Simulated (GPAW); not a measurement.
# Work function of MoSi2N4 monolayer at several levels, part 2 of 2

Aim: the work function of both faces of MoSi2N4 monolayer, and its spread over functionals and bases. Where a layer proves gapped, the work function hangs on where the smearing puts the Fermi level, and the band edges take its place.

GPAW 26.7.0; GPAW, PAW setups; layer in a repeated cell with vacuum, relaxation of atoms and in-plane cell (the session's first sound run).

So far, upper work function (eV): step 3 (the slab's potential, PBE, GPAW) 4.45; step 4 (LDA) 4.79.

### Step 5. OptPBE vdW: xc = "optPBE-vdW"

Level of this step: GPAW, PAW setups; slab in vacuum (GPAW).

The same geometry under optPBE-vdW, to see how far the functional moves the levels against the vacuum (the van der Waals functionals take revPBE setups).

Contents of run.py:

```python
import json
import numpy as np
from ase import Atoms
from gpaw import GPAW, PW

slab = Atoms(
    ['N', 'Si', 'N', 'Mo', 'N', 'Si', 'N'],
    positions=[
        [0.00000, 0.00000, 7.00000],
        [-0.00000, 1.65931, 7.54247],
        [-0.00000, 1.65931, 9.30486],
        [0.00000, -0.00000, 10.56666],
        [-0.00000, 1.65931, 11.82846],
        [-0.00000, 1.65931, 13.59085],
        [-0.00000, -0.00000, 14.13332]],
    cell=[[2.87402, -0.0, 0.0], [-1.43701, 2.48897, 0.0], [0.0, 0.0, 21.1333]],
    pbc=[True, True, False])

slab.calc = GPAW(mode=PW(500), xc='optPBE-vdW', kpts={'size': (12, 12, 1), 'gamma': True},
                 occupations={'name': 'fermi-dirac', 'width': 0.05}, nbands='200%',
                 convergence={'density': 1e-05}, maxiter=200,
                 poissonsolver={'dipolelayer': 'xy'},
                 symmetry={'tolerance': 1e-3}, txt='slab.txt')
result = {}
energy = slab.get_potential_energy()
fermi = slab.calc.get_fermi_level()
v = slab.calc.get_electrostatic_potential().mean((0, 1)) - fermi
n = slab.calc.get_pseudo_density().mean((0, 1))
L = slab.cell[2, 2]
z = np.arange(len(v)) * L / len(v)
low, high = slab.positions[:, 2].min(), slab.positions[:, 2].max()
below, above = np.interp([low - 4.8, high + 4.8], z, v)
slopes = [np.interp(x, z, np.gradient(v, z)) for x in (low - 4.8, high + 4.8)]
eps = np.array([[slab.calc.get_eigenvalues(k, s) for k in range(len(slab.calc.get_ibz_k_points()))]
                for s in range(slab.calc.get_number_of_spins())]) - fermi
top, bottom = eps[eps < 0].max(), eps[eps > 0].min()
dipole = slab.get_dipole_moment()[2]
print(f'energy {energy:.4f} eV, Fermi level {fermi:.4f} eV, dipole {dipole:.5f} e A')
print(f'potential 4.8 A off the faces, from the Fermi level: lower {below:.4f} eV, upper {above:.4f} eV')
print(f'slope of the potential there: lower {slopes[0]:.5f}, upper {slopes[1]:.5f} eV/A')
print(f'nearest levels on the mesh: {top:.4f} and {bottom:.4f} eV')
print('magnetic moment', round(slab.get_magnetic_moment(), 3))
result.update(energy=energy, fermi=fermi, dipole=dipole, below=below, above=above, slopes=slopes, edges=[top, bottom],
              z=z.tolist(), v=v.tolist(), n=n.tolist(), positions=slab.positions.tolist(),
              forces=slab.get_forces(apply_constraint=False).tolist(), moments=slab.get_magnetic_moments().tolist())
json.dump(result, open('result.json', 'w'))
```

The run is started by

```console
> OMP_NUM_THREADS=1 OPENBLAS_NUM_THREADS=1 python run.py
```

The program printed:

```text
energy -90.9033 eV, Fermi level 2.4239 eV, dipole 0.00035 e A
potential 4.8 A off the faces, from the Fermi level: lower 4.7402 eV, upper 4.7311 eV
slope of the potential there: lower -0.00104, upper 0.00104 eV/A
nearest levels on the mesh: -1.1697 and 0.9833 eV
magnetic moment 0.0
```

Run time: 57 s. Hardware: 1 thread of Arm Neoverse V2, shared host; peak memory 0.37 GiB.

Numbers from this step:

| Quantity | Value |
| --- | --- |
| levels nearest the Fermi level on the mesh | -1.170, 0.9833 eV from the Fermi level |
| upper work function | 4.731 eV |
| lower work function | 4.740 eV |
| upper ionisation energy | 5.901 eV |

The electrostatic potential energy of an electron (without an applied field's), less the Fermi level, planar mean oscillates, so the rows of the table below give means over windows of 1.04 Å about each position, cut where the curve ends. Its maxima inside the range that stand out by 2 % of the span (Å: eV): 8.7: -0.982, 9.7: -8.62, 11.4: -8.62, 12.5: -0.986. Its minima: 7.2: -24.1, 9.3: -13.9, 10.6: -29.3, 11.8: -13.9, 14.0: -24.1.

Table of electrostatic potential energy of an electron (without an applied field's), less the Fermi level, planar mean by z; means over each step:

z (Å), electrostatic potential energy of an electron (without an applied field's), less the Fermi level, planar mean (eV) and a bar from the least value:
```
     0.52        4.7 ##############################
     1.56        4.7 ##############################
     2.60        4.7 ##############################
     3.64        4.7 ##############################
     4.68        4.7 ##############################
     5.72        3.8 #############################
     6.76      -12.4 #########
     7.80      -15.6 #####
     8.84       -5.2 ##################
     9.88      -14.3 #######
    10.92      -19.9 
    11.96       -8.1 ##############
    13.00       -9.0 #############
    14.04      -19.3 #
    15.08        2.0 ###########################
    16.12        4.6 ##############################
    17.16        4.7 ##############################
    18.20        4.7 ##############################
    19.24        4.7 ##############################
    20.28        4.7 ##############################
```

The highest filled level lies 1.17 eV under the Fermi level, so the ionisation energy from the upper face is 4.731 + 1.17 = 5.901 eV, against 5.633 eV in the base run.

### Step 6. Self-consistent run: xc = "RPBE"

The same geometry under RPBE, to see how far the functional moves the levels against the vacuum.

Changes to run.py since step 5:

```diff
@@ -18,3 +18,3 @@
 
-slab.calc = GPAW(mode=PW(500), xc='optPBE-vdW', kpts={'size': (12, 12, 1), 'gamma': True},
+slab.calc = GPAW(mode=PW(500), xc='RPBE', kpts={'size': (12, 12, 1), 'gamma': True},
                  occupations={'name': 'fermi-dirac', 'width': 0.05}, nbands='200%',
```

The program printed:

```text
energy -56.3019 eV, Fermi level 2.7820 eV, dipole 0.00035 e A
potential 4.8 A off the faces, from the Fermi level: lower 4.2769 eV, upper 4.2678 eV
slope of the potential there: lower -0.00100, upper 0.00100 eV/A
nearest levels on the mesh: -1.2191 and 0.9433 eV
magnetic moment 0.0
```

It took 50 s on 1 thread; peak memory 0.24 GiB.

Numbers from this step:

```yaml
levels_nearest_the_fermi_level_on_the_mesh: -1.219, 0.9433 eV from the Fermi level
upper_work_function: 4.268 eV
lower_work_function: 4.277 eV
upper_ionisation_energy: 5.487 eV
```

The highest filled level lies 1.22 eV under the Fermi level, so the ionisation energy from the upper face is 4.268 + 1.22 = 5.487 eV, against 5.633 eV in the base run.

### Step 7. Self-consistent run: xc = "vdW-DF2"

The same geometry under vdW-DF2, to see how far the functional moves the levels against the vacuum (the van der Waals functionals take revPBE setups).

Changes to run.py since step 6:

```diff
@@ -18,3 +18,3 @@
 
-slab.calc = GPAW(mode=PW(500), xc='RPBE', kpts={'size': (12, 12, 1), 'gamma': True},
+slab.calc = GPAW(mode=PW(500), xc='vdW-DF2', kpts={'size': (12, 12, 1), 'gamma': True},
                  occupations={'name': 'fermi-dirac', 'width': 0.05}, nbands='200%',
```

The program printed:

```text
energy -222.9553 eV, Fermi level 2.0285 eV, dipole 0.00035 e A
potential 4.8 A off the faces, from the Fermi level: lower 5.2755 eV, upper 5.2664 eV
slope of the potential there: lower -0.00122, upper 0.00122 eV/A
nearest levels on the mesh: -0.9072 and 0.8705 eV
magnetic moment 0.0
```

Wall time 67 s (1 thread); peak memory 0.37 GiB.

This step gave:

```
levels nearest the Fermi level on the mesh : -0.9072, 0.8705 eV from the Fermi level
upper work function                        : 5.266 eV
lower work function                        : 5.275 eV
upper ionisation energy                    : 6.174 eV
```

The highest filled level lies 0.907 eV under the Fermi level, so the ionisation energy from the upper face is 5.266 + 0.907 = 6.174 eV, against 5.633 eV in the base run.

### Step 8. Self-consistent run: xc = "revPBE"

The same geometry under revPBE, to see how far the functional moves the levels against the vacuum.

Changes to run.py since step 7:

```diff
@@ -18,3 +18,3 @@
 
-slab.calc = GPAW(mode=PW(500), xc='vdW-DF2', kpts={'size': (12, 12, 1), 'gamma': True},
+slab.calc = GPAW(mode=PW(500), xc='revPBE', kpts={'size': (12, 12, 1), 'gamma': True},
                  occupations={'name': 'fermi-dirac', 'width': 0.05}, nbands='200%',
```

The program printed:

```text
energy -56.7926 eV, Fermi level 2.7580 eV, dipole 0.00035 e A
potential 4.8 A off the faces, from the Fermi level: lower 4.2934 eV, upper 4.2843 eV
slope of the potential there: lower -0.00101, upper 0.00101 eV/A
nearest levels on the mesh: -1.2131 and 0.9501 eV
magnetic moment 0.0
```

Elapsed: 49 s, on 1 thread; peak memory 0.24 GiB.

Numbers from this step:

```
levels nearest the Fermi level on the mesh : -1.213, 0.9501 eV from the Fermi level
upper work function                        : 4.284 eV
lower work function                        : 4.293 eV
upper ionisation energy                    : 5.497 eV
```

The highest filled level lies 1.21 eV under the Fermi level, so the ionisation energy from the upper face is 4.284 + 1.21 = 5.497 eV, against 5.633 eV in the base run.

### Step 9. Real-space grid: mode = "fd"

A real-space grid is a second complete basis, so it checks the plane-wave result.

Changes to run.py since step 8:

```diff
@@ -3,3 +3,3 @@
 from ase import Atoms
-from gpaw import GPAW, PW
+from gpaw import GPAW
 
@@ -18,3 +18,3 @@
 
-slab.calc = GPAW(mode=PW(500), xc='revPBE', kpts={'size': (12, 12, 1), 'gamma': True},
+slab.calc = GPAW(mode='fd', h=0.18, xc='PBE', kpts={'size': (12, 12, 1), 'gamma': True},
                  occupations={'name': 'fermi-dirac', 'width': 0.05}, nbands='200%',
```

The program printed:

```text
energy -62.2990 eV, Fermi level -4.5334 eV, dipole 0.00037 e A
potential 4.8 A off the faces, from the Fermi level: lower 4.5379 eV, upper 4.5288 eV
slope of the potential there: lower -0.00002, upper 0.00002 eV/A
nearest levels on the mesh: -1.1476 and 0.9735 eV
magnetic moment 0.0
```

Run time: 1.9 min. Hardware: 1 thread; peak memory 0.46 GiB.

This step gave:

- dipole along the normal: 3.73e-4 e·Å
- levels nearest the Fermi level on the mesh: -1.148, 0.9735 eV from the Fermi level
- upper work function: 4.529 eV
- lower work function: 4.538 eV
- upper ionisation energy: 5.676 eV

The electrostatic potential energy of an electron (without an applied field's), less the Fermi level, planar mean oscillates, so the rows of the table below give means over windows of 1.09 Å about each position, cut where the curve ends. Its maxima inside the range that stand out by 2 % of the span (Å: eV): 8.7: -0.906, 9.7: -8.70, 11.4: -8.70, 12.5: -0.910. Its minima: 7.1: -24.1, 9.3: -13.7, 10.6: -29.4, 11.8: -13.7, 14.0: -24.1.

Electrostatic potential energy of an electron (without an applied field's), less the Fermi level, planar mean against z; means over each step:

z (Å), electrostatic potential energy of an electron (without an applied field's), less the Fermi level, planar mean (eV) and a bar from the least value:
```
     0.55        4.5 ##############################
     1.64        4.5 ##############################
     2.73        4.5 ##############################
     3.82        4.5 ##############################
     4.91        4.5 ##############################
     6.00        2.3 ###########################
     7.09      -18.9 ###
     8.18       -8.3 ###############
     9.27       -8.6 ###############
    10.36      -21.8 
    11.45      -12.4 ###########
    12.54       -4.0 ####################
    13.63      -20.1 ##
    14.72       -4.1 ####################
    15.81        4.3 ##############################
    16.90        4.5 ##############################
    17.99        4.5 ##############################
    19.08        4.5 ##############################
    20.17        4.5 ##############################
```

The highest filled level lies 1.15 eV under the Fermi level, so the ionisation energy from the upper face is 4.529 + 1.15 = 5.676 eV, against 5.633 eV in the base run.

### Step 10. Atomic orbitals: mode = "lcao"

Atom-centred orbitals end a few angstrom from the surface, which tests how much the density's tail matters.

Changes to run.py since step 9:

```diff
@@ -18,4 +18,4 @@
 
-slab.calc = GPAW(mode='fd', h=0.18, xc='PBE', kpts={'size': (12, 12, 1), 'gamma': True},
-                 occupations={'name': 'fermi-dirac', 'width': 0.05}, nbands='200%',
+slab.calc = GPAW(mode='lcao', basis='dzp', h=0.18, xc='PBE', kpts={'size': (12, 12, 1), 'gamma': True},
+                 occupations={'name': 'fermi-dirac', 'width': 0.05}, nbands='120%',
                  convergence={'density': 1e-05}, maxiter=200,
```

The program printed:

```text
energy -57.1063 eV, Fermi level -4.4825 eV, dipole 0.00037 e A
potential 4.8 A off the faces, from the Fermi level: lower 4.4870 eV, upper 4.4779 eV
slope of the potential there: lower -0.00000, upper -0.00000 eV/A
nearest levels on the mesh: -1.1268 and 1.0686 eV
magnetic moment 0.0
```

It took 2.5 min on 1 thread; peak memory 0.27 GiB.

Numbers from this step:

| Item | Value |
| --- | --- |
| levels nearest the Fermi level on the mesh | -1.127, 1.069 eV from the Fermi level |
| upper work function | 4.478 eV |
| lower work function | 4.487 eV |
| upper ionisation energy | 5.605 eV |

The electrostatic potential energy of an electron (without an applied field's), less the Fermi level, planar mean oscillates, so the rows of the table below give means over windows of 1.09 Å about each position, cut where the curve ends. Its maxima inside the range that stand out by 2 % of the span (Å: eV): 8.7: -0.889, 9.7: -8.77, 11.4: -8.77, 12.5: -0.894. Its minima: 7.1: -24.5, 9.3: -13.7, 10.6: -29.6, 11.8: -13.7, 14.0: -24.5.

Table of electrostatic potential energy of an electron (without an applied field's), less the Fermi level, planar mean by z; means over each step:

```
z (Å)  electrostatic potential energy of an electron (without an applied field's), less the Fermi level, planar mean (eV)
 0.55                                                                                                                4.49
 1.64                                                                                                                4.49
 2.73                                                                                                                4.49
 3.82                                                                                                                4.49
 4.91                                                                                                                4.45
 6.00                                                                                                                2.28
 7.09                                                                                                               -19.1
 8.18                                                                                                               -8.34
 9.27                                                                                                               -8.58
10.36                                                                                                               -22.0
11.45                                                                                                               -12.5
12.54                                                                                                               -4.03
13.63                                                                                                               -20.4
14.72                                                                                                               -4.15
15.81                                                                                                                4.29
16.90                                                                                                                4.48
17.99                                                                                                                4.48
19.08                                                                                                                4.48
20.17                                                                                                                4.48
```

The highest filled level lies 1.13 eV under the Fermi level, so the ionisation energy from the upper face is 4.478 + 1.13 = 5.605 eV, against 5.633 eV in the base run.

### Step 11. Cost and result by level

Times are for 1 thread of Arm Neoverse V2, shared host. Results by setting:

```
no.         run  upper ionisation energy (eV)     time  memory (GiB)
  1          pw                         5.633     50 s          0.24
  2         LDA                         5.980     48 s          0.24
  3  optPBE vdW                         5.901     57 s          0.37
  4        RPBE                         5.487     50 s          0.24
  5     vdW DF2                         6.174     67 s          0.37
  6      revPBE                         5.497     49 s          0.24
  7          fd                         5.676  1.9 min          0.46
  8        lcao                         5.605  2.5 min          0.27
```

### Step 12. Side by side

Results and costs are gathered.

This step: comparison of work functions, dipole and cost (GPAW 26.7.0).

Ladder, by row:

```
      step  code  work function, upper (eV)  work function, lower (eV)  dipole (e Å)  wall time (s)  peak memory (GiB)  threads
        pw  GPAW                      4.455                      4.464       3.54e-4          49.62               0.24        1
       LDA  GPAW                      4.792                      4.801       3.54e-4           48.5               0.24        1
optPBE-vdW  GPAW                      4.731                       4.74       3.54e-4           56.9               0.37        1
      RPBE  GPAW                      4.268                      4.277       3.54e-4          49.52               0.24        1
   vdW-DF2  GPAW                      5.266                      5.275       3.54e-4          67.19               0.37        1
    revPBE  GPAW                      4.284                      4.293       3.54e-4          49.37               0.24        1
        fd  GPAW                      4.529                      4.538       3.73e-4          111.5               0.46        1
      lcao  GPAW                      4.478                      4.487       3.73e-4          151.2               0.27        1
```

### Step 13. Outcome

| Quantity | Value |
| --- | --- |
| work function, upper and lower face (Fermi level placed in the gap by the smearing) | 4.455 and 4.464 eV |
| ionisation energy from the upper face (highest filled level on the mesh) | 5.63 eV |
| electron affinity from the upper face (lowest empty Kohn-Sham level on the mesh) | 3.46 eV |
| dipole along the normal | 3.5e-4 e Å |

**Reading.** With plane waves and PBE the ionisation energy from the upper face is 5.63 eV and the Kohn-Sham electron affinity 3.46 eV. The levels nearest the Fermi level on the mesh lie 2.17 eV apart, so the slab is gapped there: the smearing puts the Fermi level inside the gap, and from either face the ionisation energy is the work function plus 1.2 eV. Both are Kohn-Sham levels on the mesh, and semilocal gaps are too small, so the affinity tends to come out too large and the ionisation energy too small. Work functions of a gapped slab move with the place of the Fermi level in the gap; over the runs without a planted fault the highest filled level on the mesh lies 5.49 (RPBE) to 6.17 eV (vdW-DF2) under the upper vacuum level. The small printed dipole stands for a step of -9.0 meV from the lower to the upper face, and the probes find -9.1 meV; values this small are near the numerical noise of both. The layer's cell and atoms come from the relaxation; spin-orbit coupling and temperature are left out.

[Logs are printed without paths, hosts, clocks, repeated set-up lines and the standing remarks that a program may print on its own settings, such as how far it seeks lower states.]

[Hosts, paths, dates, database ids (printed as entryN), source tags and the programs' standing remarks are cut or masked in the printed files.]
